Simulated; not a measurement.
# The 1T-PdTe2 bilayer (AA) between two gates, part 2 of 2

Aim: screening and gap of the neutral 1T-PdTe2 bilayer (AA) between oppositely charged gates.

Plane-wave DFT, PBE-D3(BJ), built-in PAW (the session's first sound run).

So far. Step 5 (Gated layer, displacement field 1.81 V/nm): There is no gap.

**6. Gated layer, displacement field 2.71 V/nm (continued)**

The electronic bands at the labelled points (eV, zero at the Fermi level):

```tsv
point	band 47	band 48	band 49	band 50	band 51	band 52	band 53	band 54
Γ	-0.58	0.00	0.00	0.83	1.24	1.24	1.81	1.81
halfway	-1.34	-1.27	-0.75	-0.17	-0.07	0.86	1.49	1.79
M	-2.63	-2.32	-1.89	-0.97	0.55	0.76	1.38	1.90
halfway	-2.55	-2.17	-1.73	-1.33	0.29	0.60	1.05	1.77
K	-2.45	-2.04	-1.81	-1.79	-0.04	-0.02	1.57	1.58
halfway	-1.47	-1.30	-1.10	-0.48	0.44	0.74	0.84	1.87
Γ	-0.58	0.00	0.00	0.83	1.24	1.24	1.81	1.81
```

There is no gap.

Of the bands kept, 3 cross the Fermi level on this path.

**7. Gated layer, displacement field 3.62 V/nm**

File input.yaml:

```yaml
crystal:
  lattice:
    - [4.002086028, 0.0, 0.0]
    - [-2.001043014, 3.4659081684, 0.0]
    - [0.0, 0.0, 46.3301631305]
  atoms:
    - { symbol: Te, position: [0.6666666667, 0.3333333333, 0.4144168443] }
    - { symbol: Pd, position: [0.0, 0.0, 0.4449006076] }
    - { symbol: Te, position: [0.3333333333, 0.6666666667, 0.4744100046] }
    - { symbol: Te, position: [0.6666666667, 0.3333333333, 0.5255899954] }
    - { symbol: Pd, position: [0.0, 0.0, 0.5550993924] }
    - { symbol: Te, position: [0.3333333333, 0.6666666667, 0.5855831557] }
  periodic: [true, true, false]
  symmetry: { detect: true }
kpoints:
  mp_grid: { grid: [24, 24, 1] }
  band_path:
    path: [[0, 0, 0], [0.5, 0, 0], [0.33333333, 0.33333333, 0], [0, 0, 0]]
    npoints: 16
hamiltonian:
  xc: pbe
  dispersion: d3bj
scf:
  occupations: { method: fermi_dirac, width: 0.02585 }
  convergence: { dr2_threshold: 1.0e-10 }
output:
  forces: true
  eigenvalues: true
  dos: { projected: true, e_range: [-3, 3], de: 0.01 }
  write_potential: true
  write_density: true
  volumetric_format: npy
  elf: true
external_charges:
  - { charge: 0, barrier: 10, axis: 3, height: 30.63, sigma: 0.25 }
  - { charge: -0.027742, axis: 3, height: 32.13, sigma: 0.5 }
  - { charge: 0, barrier: 10, axis: 3, height: 15.7, sigma: 0.25 }
  - { charge: 0.027742, axis: 3, height: 14.2, sigma: 0.5 }
```

Command:

```sh
$ dft run input.yaml --threads 4 --pin off --max-ram 16384MiB --backend cpu --events-out ev --progress --plain --runs-dir out
```

Run time: 2.8 min. Hardware: 4 threads of Arm Neoverse V1, shared host; peak memory 2.4 GiB.

There is no gap.

**8. Gated layer, displacement field -1.81 V/nm**

Edit input.yaml of step 7 so:

```diff
@@ -35,4 +35,4 @@
   - { charge: 0, barrier: 10, axis: 3, height: 30.63, sigma: 0.25 }
-  - { charge: -0.027742, axis: 3, height: 32.13, sigma: 0.5 }
+  - { charge: 0.013871, axis: 3, height: 32.13, sigma: 0.5 }
   - { charge: 0, barrier: 10, axis: 3, height: 15.7, sigma: 0.25 }
-  - { charge: 0.027742, axis: 3, height: 14.2, sigma: 0.5 }
+  - { charge: -0.013871, axis: 3, height: 14.2, sigma: 0.5 }
```

It took 2.5 min on 4 threads; peak memory 2.4 GiB; 9.8 min of CPU time.

There is no gap.

**9. The series together**

This step: plane-wave DFT, PBE-D3(BJ), built-in PAW; response to a displacement field between two gates.

The potential behind each gate is read from every run and counted from the uncharged case.

This step gave:

```yaml
electrostatic_distance_between_the_gates: 7.384 Å
geometric_distance_between_the_gates: 17.93 Å
```

Electron's potential behind the upper gate less behind the lower, less the value without field. The step of the electron's potential energy between the gates by displacement field D/eps0:

```tsv
displacement field D/eps0 (V/nm)	step of the electron's potential energy between the gates (eV)
-1.81	-1.34
0.00	0
0.90	0.668
1.81	1.34
2.71	2.00
3.62	2.67
```

By hand: 3.62 V/nm over the 17.93 Å between the sheets would give 6.49 V in vacuum; the run has 2.67 V, as over 7.38 Å.

**10. The same run with other settings**

This step: plane-wave DFT, PBE-D3(BJ), built-in PAW, but for the change named below.

A run with a changed input: it repeats the earlier run at 0.905 V/nm with hamiltonian.dispersion from d3bj to d4, scf.lower_state_search to standard and kpoints.mp_grid.shift to [0.5, 0.5, 0.0].

Edit input.yaml of step 8 so:

```diff
@@ -15,3 +15,3 @@
 kpoints:
-  mp_grid: { grid: [24, 24, 1] }
+  mp_grid: { grid: [24, 24, 1], shift: [0.5, 0.5, 0.0] }
   band_path:
@@ -21,3 +21,3 @@
   xc: pbe
-  dispersion: d3bj
+  dispersion: d4
 scf:
@@ -25,2 +25,3 @@
   convergence: { dr2_threshold: 1.0e-10 }
+  lower_state_search: standard
 output:
@@ -28,3 +29,2 @@
   eigenvalues: true
-  dos: { projected: true, e_range: [-3, 3], de: 0.01 }
   write_potential: true
@@ -32,7 +32,6 @@
   volumetric_format: npy
-  elf: true
 external_charges:
   - { charge: 0, barrier: 10, axis: 3, height: 30.63, sigma: 0.25 }
-  - { charge: 0.013871, axis: 3, height: 32.13, sigma: 0.5 }
+  - { charge: -0.006935, axis: 3, height: 32.13, sigma: 0.5 }
   - { charge: 0, barrier: 10, axis: 3, height: 15.7, sigma: 0.25 }
-  - { charge: -0.013871, axis: 3, height: 14.2, sigma: 0.5 }
+  - { charge: 0.006935, axis: 3, height: 14.2, sigma: 0.5 }
```

Elapsed: 5.7 min, on 4 threads; peak memory 3.7 GiB.

Numbers from this step:

```
energy at zero smearing                                                             : -41869.7715 eV
potential beyond the upper barrier and gate, less the barrier, from the Fermi level : 4.880 eV
```

Electronic bands along the path, in eV, zero at the Fermi level:

```tsv
point	band 47	band 48	band 49	band 50	band 51	band 52	band 53	band 54
Γ	-0.58	0.00	0.00	0.84	1.24	1.24	1.81	1.81
halfway	-1.33	-1.27	-0.75	-0.16	-0.07	0.86	1.50	1.79
M	-2.62	-2.32	-1.89	-0.97	0.55	0.77	1.38	1.90
halfway	-2.55	-2.17	-1.73	-1.32	0.29	0.60	1.05	1.78
K	-2.45	-2.03	-1.80	-1.80	-0.03	-0.02	1.58	1.58
halfway	-1.46	-1.30	-1.10	-0.48	0.44	0.75	0.84	1.88
Γ	-0.58	0.00	0.00	0.84	1.24	1.24	1.81	1.81
```

```tsv
quantity	this run	earlier run	difference
potential beyond the upper barrier and gate, less the barrier, from the Fermi level (eV)	4.880	4.877	0.0031
```

Nothing in the table moves by 0.01 in its unit.

**11. What came out**

| Property | Result |
| --- | --- |
| gap with uncharged gates | none |
| electrostatic distance between the gates | 7.38 Å |
| geometric distance between the gates | 17.9 Å |
| gap at 3.62 V/nm | none |

**Reading.** The stack has no gap, with or without a field of 3.6 V/nm. The layers screen the field: the voltage is that of a vacuum gap 10.5 Å narrower than the real distance. The gates are charged sheets behind model barriers, not atoms. Gaps are the smaller of those on the path and on the mesh; band edges between these points would make them smaller still. The main runs have no spin polarisation; a magnetic state could lie lower and would change these results. Spin-orbit coupling is left out, which matters for the bands of elements this heavy. After relaxation neighbouring layers come as close as 2.4 Å along the normal, so they are bonded in part and no longer a van der Waals stack.

[Logs are printed without paths, hosts, clocks, repeated set-up lines and the standing remarks that a program may print on its own settings, such as how far it seeks lower states.]

[Hosts, paths, dates, database ids (printed as entryN), source tags and the programs' standing remarks are cut or masked in the printed files.]

[Maps of the electrostatic potential energy from the program leave out the sawtooth potential of an applied field or a dipole correction, so their vacuum need not be flat; planar profiles and work functions include it.]
